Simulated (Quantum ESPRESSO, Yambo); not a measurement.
# A GW run on PbO2 (1T monolayer) in Yambo, with inputs changed, part 2 of 2

A base run on PbO2 (1T monolayer), then changed inputs.

Yambo 5.3.0; PBE and many-body steps on it, plane waves. Known limits of the many-body steps: not at the basis limit; exchange with frozen shells missing; no spin-orbit coupling.

So far. Step 2 (Base): The gap on the mesh goes from 1.24 eV to 2.62 eV, a correction of +1.38 eV. Step 3 (Damping of G): Against G0W0 in Yambo (9×9×1 mesh, 65 bands, screening to 88.4 eV, Godby-Needs plasmon pole), the gap moves by +0.003 eV.

## Step 4: Scissors in G

Level of this step: G0W0 on PBE, plane waves, norm-conserving pseudopotentials (Yambo).

Input file gw7.in:

```
HF_and_locXC
gw0
dyson
ppa
em1d
rim_cut
rim_w
RandQpts= 3000000
RandGvec= 100 RL
CUTGeo= "slab z"
RandGvecW= 9 RL
EXXRLvcs= 72 Ry
VXCRLvcs= 288 Ry
Chimod= "HARTREE"
% BndsRnXp
 1 | 65 |
%
NGsBlkXp= 6.5 Ry
% LongDrXp
 1 | 1 | 0 |
%
% GbndRnge
 1 | 65 |
%
DysSolver= "n"
ExtendOut
PPAPntXp= 27.21138 eV
% QPkrange
 11 | 11 | 12 | 15 |
 1 | 1 | 12 | 15 |
%
% GfnQP_E
 1.0 | 1.0 | 1.0 |
%
```

Launch:

```console
$ OMP_NUM_THREADS=1 mpirun -n 4 yambo -F gw7.in -J gw7,gw2_W -C gw7 > gw7.log
```

Output:

```text
 Yambo, version 5.3.0

 [02] CORE Variables Setup
 =========================

  [... cell, symmetries and grids as in the set-up ...]

  [02.05] Energies & Occupations
  ==============================

  [X] === General ===
  [X] Electronic Temperature                        :  0.000000  0.000000 [eV K]
  [X] Bosonic    Temperature                        :  0.000000  0.000000 [eV K]
  [X] Finite Temperature mode                       : no
  [X] El. density                                   :  0.18358E+24 [cm-3]
  [X] Fermi Level                                   : -3.266667 [eV]

  [X] === Gaps and Widths ===
  [X] Conduction Band Min                           :  1.244515 [eV]
  [X] Valence Band Max                              :  0.000000 [eV]
  [X] Filled Bands                                  :  13
  [X] Empty Bands                                   :   14  126
  [X] Direct Gap                                    :  1.604166 [eV]
  [X] Direct Gap localized at k                     :  1
  [X] Indirect Gap                                  :  1.244515 [eV]
  [X] Indirect Gap between kpts                     :  11   1
  [X] Last valence band width                       :  0.359651 [eV]
  [X] 1st conduction band width                     :  2.437372 [eV]

 [03] Transferred momenta grid and indexing
 ==========================================

 IBZ Q-points                                      :  12
 BZ  Q-points                                      :   81

 K/Q-points units:
 rlu = crystal or reduced units; cc = cartesian coordinates; iku = interal k-units

 Q [ 1]         [rlu]:  0.000000  0.000000  0.000000
 Q [ 2]         [rlu]:  0.80102E-17  0.11111       0.0000
 Q [ 3]         [rlu]:  0.16020E-16  0.22222       0.0000
[...]
[G+QP] Indirect Gap                               :  2.244515 [eV]
  [G+QP] Indirect Gap between kpts                  :  11   1
  [G+QP] Last valence band width                    :  0.359651 [eV]
  [G+QP] 1st conduction band width                  :  2.437372 [eV]

  [coarse-grid] Minimum Bare Gap        [ev]:  1.244515
  [coarse-grid] Minimum Gap Correction  [ev]:  1.000000

  Eqp @ K [ 1]
  -17.58195 -15.82334 -15.19780 -15.19780 -14.86905 -14.86905 -14.86702  -4.53969
  -1.129723 -1.129723 -0.489623 -0.359651 -0.359651  2.244515  6.157929  8.531385
    9.14807  10.17790  11.49658  11.49658  12.35743  14.02517  16.88833  17.92747
[...]
Eqp @ K [ 2]
[...]
Eqp @ K [ 3]
[...]
Eqp @ K [ 8]
[...]
Eqp @ K [ 9]
[...]
10.12694  13.08095  13.09610  13.09610  14.29156  14.29156  14.66673  14.93014
   15.39105  15.39105  16.45445  16.45445  17.68258  18.04749  18.48502  18.48502

 [07] Dipoles
 ============

  [07.01] Setup: observables and procedures
  =========================================

 [08] Dynamic Dielectric Matrix (PPA)
 ====================================

  Sc/G bands                                       :    1   65
  Sc/G damping                                     :  0.100000 ev
  Sc bands terminator                              : no
  Sx RL components                                 :   9893

  QP @ state[ 1 ] K range                          :  1  1
  QP @ state[ 1 ] b range                          :  12  15
  QP @ state[ 2 ] K range                          :  11  11
  QP @ state[ 2 ] b range                          :  12  15
  GF energies kind                                 : Perdew, Burke & Ernzerhof(X)+Perdew, Burke & Ernzerhof(C)+ user defined corrections @E
  GF WF`s kind                                     : Perdew, Burke & Ernzerhof(X)+Perdew, Burke & Ernzerhof(C)
  Xs energies kind                                 : Perdew, Burke & Ernzerhof(X)+Perdew, Burke & Ernzerhof(C)
  Xs WF`s kind                                     : Perdew, Burke & Ernzerhof(X)+Perdew, Burke & Ernzerhof(C)

 [15] Game Over & Game summary
```

Numbers from this step:

| Property | Result |
| --- | --- |
| G0W0 gap on the points computed | 2.717 eV |
| starting gap on the mesh | 1.245 eV |
| k of the valence top | 0.2222, 0.3333, 0 |
| k of the conduction bottom | 0, 0, 0 |
| least direct G0W0 gap on the computed points | 2.829 eV |
| Z at the valence top | 0.7284 |
| Z at the conduction bottom | 0.7849 |

The program's own table gives 2.932 eV, which is too large where the input levels are shifted: this version takes Σc at the unshifted level E₀, yet steps from the shifted one. The value above is the Newton step from E₀, E₀ + Z(Σc + Σx − Vxc), rebuilt from the printed columns.

## Step 5: Two empty bands

gw8.in, as its differences from gw7.in of step 4:

```diff
@@ -15,3 +15,3 @@
 % BndsRnXp
- 1 | 65 |
+ 1 | 15 |
 %
@@ -22,3 +22,3 @@
 % GbndRnge
- 1 | 65 |
+ 1 | 15 |
 %
@@ -31,4 +31 @@
 %
-% GfnQP_E
- 1.0 | 1.0 | 1.0 |
-%
```

Launch:

```console
$ OMP_NUM_THREADS=1 mpirun -n 4 yambo -F gw8.in -J gw8 -C gw8 > gw8.log
```

Output:

```text
 Yambo, version 5.3.0

 [02] CORE Variables Setup
 =========================

  [... cell, symmetries and grids as in the set-up ...]

  [02.05] Energies & Occupations
  ==============================

  [X] === General ===
  [X] Electronic Temperature                        :  0.000000  0.000000 [eV K]
  [X] Bosonic    Temperature                        :  0.000000  0.000000 [eV K]
  [X] Finite Temperature mode                       : no
  [X] El. density                                   :  0.18358E+24 [cm-3]
  [X] Fermi Level                                   : -3.266667 [eV]

  [X] === Gaps and Widths ===
  [X] Conduction Band Min                           :  1.244515 [eV]
  [X] Valence Band Max                              :  0.000000 [eV]
  [X] Filled Bands                                  :  13
  [X] Empty Bands                                   :   14  126
  [X] Direct Gap                                    :  1.604166 [eV]
  [X] Direct Gap localized at k                     :  1
  [X] Indirect Gap                                  :  1.244515 [eV]
  [X] Indirect Gap between kpts                     :  11   1
  [X] Last valence band width                       :  0.359651 [eV]
  [X] 1st conduction band width                     :  2.437372 [eV]

 [03] Transferred momenta grid and indexing
 ==========================================

 IBZ Q-points                                      :  12
 BZ  Q-points                                      :   81

 K/Q-points units:
 rlu = crystal or reduced units; cc = cartesian coordinates; iku = interal k-units

 Q [ 1]         [rlu]:  0.000000  0.000000  0.000000
 Q [ 2]         [rlu]:  0.80102E-17  0.11111       0.0000
 Q [ 3]         [rlu]:  0.16020E-16  0.22222       0.0000
[...]
< -Wc [Q = 1] > 0.141251E-1 0.107726E-4 * < -Wc [Q = 2] > 0.003822 0.003719
   < -Wc [Q = 3] > 0.836130E-3 0.823820E-3 * < -Wc [Q = 4] > 0.285467E-3 0.282168E-3
   < -Wc [Q = 5] > 0.120319E-3 0.119166E-3 * < -Wc [Q = 6] > 0.001187 0.001168
   < -Wc [Q = 7] > 0.407431E-3 0.402925E-3 * < -Wc [Q = 8] > 0.168219E-3 0.166793E-3
   < -Wc [Q = 9] > 0.781811E-4 0.776167E-4 * < -Wc [Q = 10] > 0.191838E-3 0.190423E-3
   < -Wc [Q = 11] > 0.945720E-4 0.940399E-4 * < -Wc [Q = 12] > 0.527023E-4 0.524701E-4

  Comparison between head Wc = W - v averages: < Wc > [au] RIM-W/RIM

   < -Wc [G = 1,G`=0] > 0.141251E-1 0.107726E-4 * < -Wc [G = 2,G`=0] >-0.949587E-3  0.00000
   < -Wc [G = 3,G`=0] >-0.949625E-3  0.00000 * < -Wc [G = 4,G`=0] > 0.464401E-4  0.00000
   < -Wc [G = 5,G`=0] > 0.464447E-4  0.00000 * < -Wc [G = 6,G`=0] >-0.888555E-5  0.00000
   < -Wc [G = 7,G`=0] >-0.889480E-5  0.00000 * < -Wc [G = 8,G`=0] >-0.576713E-5  0.00000
   < -Wc [G = 9,G`=0] >-0.576625E-5  0.00000

 [10] G0W0 (W PPA)
 =================

 [  GW  ] Bands range     :   1  15
 [GW/PPA] G damping       :  0.100000 [eV]

 QP @ state[ 1 ] K range:  1  1
 QP @ state[ 1 ] b range:  12  15
 QP @ state[ 2 ] K range:  11  11
 QP @ state[ 2 ] b range:  12  15

  Sc/G bands                                       :   1  15
  Sc/G damping                                     :  0.100000 ev
  Sc bands terminator                              : no
  Sx RL components                                 :   9893

  QP @ state[ 1 ] K range                          :  1  1
  QP @ state[ 1 ] b range                          :  12  15
  QP @ state[ 2 ] K range                          :  11  11
  QP @ state[ 2 ] b range                          :  12  15
  GF energies kind                                 : Perdew, Burke & Ernzerhof(X)+Perdew, Burke & Ernzerhof(C)
  GF WF`s kind                                     : Perdew, Burke & Ernzerhof(X)+Perdew, Burke & Ernzerhof(C)
  Xs energies kind                                 : Perdew, Burke & Ernzerhof(X)+Perdew, Burke & Ernzerhof(C)
  Xs WF`s kind                                     : Perdew, Burke & Ernzerhof(X)+Perdew, Burke & Ernzerhof(C)

 [14] Game Over & Game summary
```

The run ended normally, though the input holds a fault or crude settings.

The fault put into this input: two empty bands. It printed a gap of 2.99 eV, an artefact of the input.

## Step 6: Side by side

```
          run   mesh  bands  screening cutoff (eV)  DFT gap (eV)  gap on the mesh (eV)  direct (eV)
         base  9×9×1     65                   88.4         1.245                 2.620        2.742
 damping of G  9×9×1     65                   88.4         1.245                 2.624        2.745
scissors in G  9×9×1     65                   88.4         1.245                 2.717        2.829
```

## Step 7: Results

| Item | Value |
| --- | --- |
| base | 2.620 eV |
| damping of G | 2.624 eV |
| scissors in G | 2.717 eV |
| known limits | not at the basis limit; exchange with frozen shells missing; no spin-orbit coupling |

**Reading.** Damping of G: +0.003 eV against base (keys changed: GDamping). Scissors in G: +0.096 eV against base (keys changed: GfnQP_E). Bands and cutoff are finite, so the gap is not at the basis limit. The miss can reach some tenths of an eV and take either sign; the mesh is an error of its own. In the G0W0 runs levels were corrected at 2 k points alone, so a gap called «on the mesh» is the least over those, and an edge elsewhere would be missed. Where an edge is built on 6p states of lead, bismuth or thallium, scalar-relativistic gaps usually stand too wide, by a few tenths to over one eV. The norm-conserving file of at least one element keeps a d shell over frozen s and p shells of the same row. Exchange with those shells is missing from the self-energy, an error of 0.3 to 0.9 eV in cases checked, whose sign depends on which edge lies on those atoms. The many-body steps are scalar-relativistic: spin-orbit coupling is not in them.

[Paths, hosts, dates, memory and timing lines, banners, echoed tables and standing remarks are left out of the program output.]

[Logs are printed without paths, hosts, clocks, repeated set-up lines and the standing remarks that a program may print on its own settings, such as how far it seeks lower states.]

[Runs of the session that timed out or met a known fault of the program may be left out.]

[Hosts, paths, dates, database ids (printed as entryN), source tags and the programs' standing remarks are cut or masked in the printed files.]

[This study's Quantum ESPRESSO runs used version 7.5.]
